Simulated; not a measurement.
## Residual resistivity of an alloy: Au(111) with 4 layers of random Au-Ta, 2x2

Aim: the residual resistivity of a random alloy, from Au(111) with 4 layers of random Au-Ta, 2x2 and longer regions.

Main program and level: unnamed code; plane-wave DFT, PBE, PAW files; ballistic transport by layer matching (Landauer), zero bias; PAW set soft_1.

This is a report of a sequence of runs, with most program output left out.

**1. Set-up**

The cell holds 40 atoms: 36 Au and 4 Ta. Its edges and angles: a = 5.768 Å, b = 5.768 Å, c = 23.605 Å, α = 93.5°, β = 86.5°, γ = 120.0°. It derives from Au. Regions: lead, 24 atoms (24 Au); scattering region, 16 atoms (4 Ta and 12 Au). The structure is stacked along c, and the current runs across the ab planes.

**2. With 4 alloy layers**

In 4 layers a share of 0.25 of the sites is given to Ta at random. The layers about the cell's end stay perfect and serve as the lead. Disorder leaves little or no symmetry, which makes such runs dear. Energies from -0.05 to 0.05 eV in steps of 0.05 eV are too few for the program's thermal sum, so it prints no conductance; for a metal the transmission near the Fermi level serves, at a fraction of the cost.

Contents of input.yaml:

```yaml
crystal:
  lattice:
    - [5.7675164607, 0.0, 0.0]
    - [-2.8837582304, 4.9948157718, 0.0]
    - [1.4418791152, -0.8324692953, 23.5457873532]
  atoms:
    - { symbol: Au, position: [0.9916666667, 0.0083333333, 0.05] }
    - { symbol: Au, position: [0.9916666667, 0.5083333333, 0.05] }
    - { symbol: Au, position: [0.4916666667, 0.0083333333, 0.05] }
    - { symbol: Au, position: [0.4916666667, 0.5083333333, 0.05] }
    - { symbol: Au, position: [0.1416666667, 0.3583333333, 0.15] }
    - { symbol: Au, position: [0.1416666667, 0.8583333333, 0.15] }
    - { symbol: Au, position: [0.6416666667, 0.3583333333, 0.15] }
    - { symbol: Au, position: [0.6416666667, 0.8583333333, 0.15] }
[... 28 atom lines left out ...]
    - { symbol: Au, position: [0.8416666667, 0.1583333333, 0.95] }
    - { symbol: Au, position: [0.8416666667, 0.6583333333, 0.95] }
    - { symbol: Au, position: [0.3416666667, 0.1583333333, 0.95] }
    - { symbol: Au, position: [0.3416666667, 0.6583333333, 0.95] }
kpoints:
  mp_grid: { grid: [5, 5, 1] }
hamiltonian:
  xc: pbe
  pseudopotentials: { kind: paw, paw: { folder: soft_1 } }
scf:
  occupations: { method: fermi_dirac, width: 0.1 }
output:
  transmission:
    leads: [[0, 4]]
    kmesh: [10, 10]
    e_range: [-0.05, 0.05]
    de: 0.05
  write_potential: true
  write_density: true
  volumetric_format: npy
```

Run with:

```console
$ dft run input.yaml --threads 4 --pin off --max-ram 15360MiB --backend cpu --events-out ev --progress --plain --runs-dir out
```

Wall time 7.7 min (4 threads of Arm Neoverse V1, shared host); peak memory 5.9 GiB.

Numbers from this step:

| Quantity | Value |
| --- | --- |
| free energy | -513173.3584 eV |
| energy at zero smearing | -513172.9527 eV |
| Fermi energy | 20.92 eV |
| cell area | 28.81 Å² |
| transmission per spin nearest the Fermi level | 0.8314 |
| open channels per spin nearest the Fermi level | 3.17 |
| step of the lead's potential | 40.2 meV |

Per spin. The transmission, zone mean by energy, zero at the Fermi level:

| energy (eV) | transmission, zone mean |
| --- | --- |
| -0.0500 | 0.937 |
| 0.0000 | 0.831 |
| 0.0500 | 0.743 |

Per spin. Open channels, zone mean, lead against energy, zero at the Fermi level:

```csv
energy (eV),"open channels, zone mean, lead"
-0.0500,3.21
0.0000,3.17
0.0500,3.21
```

Transmission over k1 and k2. At 0.0000 eV from the Fermi level.

Ten even steps from '_' (0.18) to '@' (1.46):
```
--@@==++::@@::::__--
%%==**++##**==--____
++++++%%**@@--::--::
__::##**::%%----==::
%%@@**@@%%++%%@@**@@
__::==----%%::**##::
++::--::--@@**%%++++
%%____--==**##++**==
----__::::@@::++==@@
@@--%%++__%%__++%%--
```
Columns: k1 (b1) from -0.5 to 0.4; rows upwards: k2 (b2) from -0.5 to 0.4.

Open channels over k1 and k2. At 0.0000 eV from the Fermi level.

Ten even steps from '0' (2.00) to '9' (4.00):
```
5955595505
5595595550
5559595555
5555555555
9999555999
5555555555
5555595955
5055595595
5505595559
9555595555
```
Columns: k1 (b1) from -0.5 to 0.4; rows upwards: k2 (b2) from -0.5 to 0.4.

Over the solved energies the transmission per spin lies between 0.743 and 0.937, out of 3.20 channels of the lead on average (up to 3.21). The log calls the step of a lead's potential too much.

**3. With 8 alloy layers**

In 8 layers a share of 0.25 of the sites is given to Ta at random. A fresh draw is used; the growth of the resistance with length is what counts.

System of this step: Au(111) with 8 layers of random Au-Ta, 2x2. The cell holds 56 atoms: 48 Au and 8 Ta. Cell: a = 5.768 Å, b = 5.768 Å, c = 33.006 Å, α = 87.5°, β = 92.5°, γ = 120.0°. It derives from Au. Regions: lead, 24 atoms (24 Au); scattering region, 32 atoms (24 Au and 8 Ta). The structure is stacked along c, and the current runs across the ab planes.

Contents of input.yaml:

```yaml
crystal:
  lattice:
    - [5.7675164607, 0.0, 0.0]
    - [-2.8837582304, 4.9948157718, 0.0]
    - [-1.4418791152, 0.8324692953, 32.9641022945]
  atoms:
    - { symbol: Au, position: [0.005952381, 0.994047619, 0.0357142857] }
    - { symbol: Au, position: [0.005952381, 0.494047619, 0.0357142857] }
    - { symbol: Au, position: [0.505952381, 0.994047619, 0.0357142857] }
    - { symbol: Au, position: [0.505952381, 0.494047619, 0.0357142857] }
    - { symbol: Au, position: [0.1845238095, 0.3154761905, 0.1071428571] }
    - { symbol: Au, position: [0.1845238095, 0.8154761905, 0.1071428571] }
    - { symbol: Au, position: [0.6845238095, 0.3154761905, 0.1071428571] }
    - { symbol: Au, position: [0.6845238095, 0.8154761905, 0.1071428571] }
[... 44 atom lines left out ...]
    - { symbol: Au, position: [0.3273809524, 0.1726190476, 0.9642857143] }
    - { symbol: Au, position: [0.3273809524, 0.6726190476, 0.9642857143] }
    - { symbol: Au, position: [0.8273809524, 0.1726190476, 0.9642857143] }
    - { symbol: Au, position: [0.8273809524, 0.6726190476, 0.9642857143] }
kpoints:
  mp_grid: { grid: [5, 5, 1] }
hamiltonian:
  xc: pbe
  pseudopotentials: { kind: paw, paw: { folder: soft_1 } }
scf:
  occupations: { method: fermi_dirac, width: 0.1 }
output:
  transmission:
    leads: [[0, 4]]
    kmesh: [10, 10]
    e_range: [-0.05, 0.05]
    de: 0.05
  write_potential: true
  write_density: true
  volumetric_format: npy
```

Wall time 23 min (4 threads); peak memory 11 GiB; 88 min of CPU time.

This step gave:

```
free energy                                    : -710721.2436 eV
energy at zero smearing                        : -710720.7203 eV
Fermi energy                                   : 20.87 eV
transmission per spin nearest the Fermi level  : 0.7053
open channels per spin nearest the Fermi level : 3.21
step of the lead's potential                   : 8.9 meV
```

Per spin. Table of transmission, zone mean by energy, zero at the Fermi level:

| energy (eV) | transmission, zone mean |
| --- | --- |
| -0.0500 | 0.695 |
| 0.0000 | 0.705 |
| 0.0500 | 0.749 |

Over the solved energies the transmission per spin lies between 0.695 and 0.749, out of 3.21 channels of the lead on average (up to 3.21).

**4. With 12 alloy layers**

In 12 layers a share of 0.25 of the sites is given to Ta at random. A fresh draw is used; the growth of the resistance with length is what counts.

System of this step: Au(111) with 12 layers of random Au-Ta, 2x2. The cell holds 72 atoms: 60 Au and 12 Ta. Its edges and angles: a = 5.768 Å, b = 5.768 Å, c = 42.382 Å, α = 90.0°, β = 90.0°, γ = 120.0°. It derives from Au. Regions: lead, 24 atoms (24 Au); scattering region, 48 atoms (36 Au and 12 Ta). The structure is stacked along c, and the current runs across the ab planes.

Contents of input.yaml:

```yaml
crystal:
  lattice:
    - [5.7675164607, 0.0, 0.0]
    - [-2.8837582304, 4.9948157718, 0.0]
    - [0.0, 0.0, 42.3824172358]
  atoms:
    - { symbol: Au, position: [0.0, 0.0, 0.0277777778] }
    - { symbol: Au, position: [0.0, 0.5, 0.0277777778] }
    - { symbol: Au, position: [0.5, 0.0, 0.0277777778] }
    - { symbol: Au, position: [0.5, 0.5, 0.0277777778] }
    - { symbol: Au, position: [0.1666666667, 0.3333333333, 0.0833333333] }
    - { symbol: Au, position: [0.1666666667, 0.8333333333, 0.0833333333] }
    - { symbol: Au, position: [0.6666666667, 0.3333333333, 0.0833333333] }
    - { symbol: Au, position: [0.6666666667, 0.8333333333, 0.0833333333] }
[... 60 atom lines left out ...]
    - { symbol: Au, position: [0.3333333333, 0.1666666667, 0.9722222222] }
    - { symbol: Au, position: [0.3333333333, 0.6666666667, 0.9722222222] }
    - { symbol: Au, position: [0.8333333333, 0.1666666667, 0.9722222222] }
    - { symbol: Au, position: [0.8333333333, 0.6666666667, 0.9722222222] }
kpoints:
  mp_grid: { grid: [5, 5, 1] }
hamiltonian:
  xc: pbe
  pseudopotentials: { kind: paw, paw: { folder: soft_1 } }
scf:
  occupations: { method: fermi_dirac, width: 0.1 }
output:
  transmission:
    leads: [[0, 4]]
    kmesh: [10, 10]
    e_range: [-0.05, 0.05]
    de: 0.05
  write_potential: true
  write_density: true
  volumetric_format: npy
```

It took 44 min on 4 threads; peak memory 9.4 GiB.

This step gave:

```
free energy                                   : -908268.0391 eV
energy at zero smearing                       : -908267.3559 eV
Fermi energy                                  : 20.90 eV
transmission per spin nearest the Fermi level : 0.6235
step of the lead's potential                  : 13.8 meV
```

Per spin. Transmission, zone mean against energy, zero at the Fermi level:

```
energy (eV)  transmission, zone mean
    -0.0500                    0.568
     0.0000                    0.623
     0.0500                    0.608
```

Over the solved energies the transmission per spin lies between 0.568 and 0.623, out of 3.20 channels of the lead on average (up to 3.21).

**5. Resistance against length**

This step: plane-wave DFT, PBE, PAW files; ballistic transport by layer matching (Landauer), zero bias; residual resistivity from the slope of the area resistance, atoms on the host's lattice; PAW set soft_1.

This step gave:

```yaml
resistivity: 93.32 µΩ cm
intercept: 2.357 fΩ m²
scatter_about_the_fit: 0.05890 fΩ m²
```

Resistance, by row:

| run | length (Å) | T | channels N | RA (fΩ m²) |
| --- | --- | --- | --- | --- |
| n4 | 9.418 | 0.8373 | 3.197 | 3.277 |
| n8 | 18.84 | 0.7164 | 3.21 | 4.031 |
| n12 | 28.25 | 0.5998 | 3.197 | 5.035 |

The area resistance by length of the alloy:

```csv
length of the alloy (Å),area resistance (fΩ m²)
9.42,3.28
18.84,4.03
28.25,5.04
```

The area resistance goes from 3.3 to 5.0 fΩ m² between 9.4 and 28.3 Å, a slope of 93 µΩ cm.

By hand from the end points: (5.035 − 3.277) fΩ m² / (28.25 − 9.42) Å = 93 µΩ cm, since 1 fΩ m² per Å is 1000 µΩ cm.

**6. What came out**

* resistivity from the slope: 93.3 µΩ cm
* area resistance over 9.42 Å: 3.28 fΩ m²
* area resistance over 18.8 Å: 4.03 fΩ m²
* area resistance over 28.3 Å: 5.04 fΩ m²

In words: The slope gives 93 µΩ cm. The points scatter by 0.059 fΩ m² about the line, with one random draw a length in a 2x2 cell, so the slope is a rough value. Read with a model of isotropic scattering on a spherical Fermi surface and the lead's 0.86×10¹⁵ S/m², this slope means a mean free path near 9.4 Å; over these lengths the model's slope is within 3 % of its bulk resistivity. The atoms sit on the host's lattice, so scattering by size misfit is left out. Spin-orbit coupling is left out, which matters for Au and Ta. A lead's potential steps by up to 40 meV from period to period, which the log calls too much, so longer leads could move the result.

[Logs are printed without paths, hosts, clocks, repeated set-up lines and the standing remarks that a program may print on its own settings, such as how far it seeks lower states.]

[Hosts, paths, dates, database ids (printed as entryN), source tags and the programs' standing remarks are cut or masked in the printed files.]
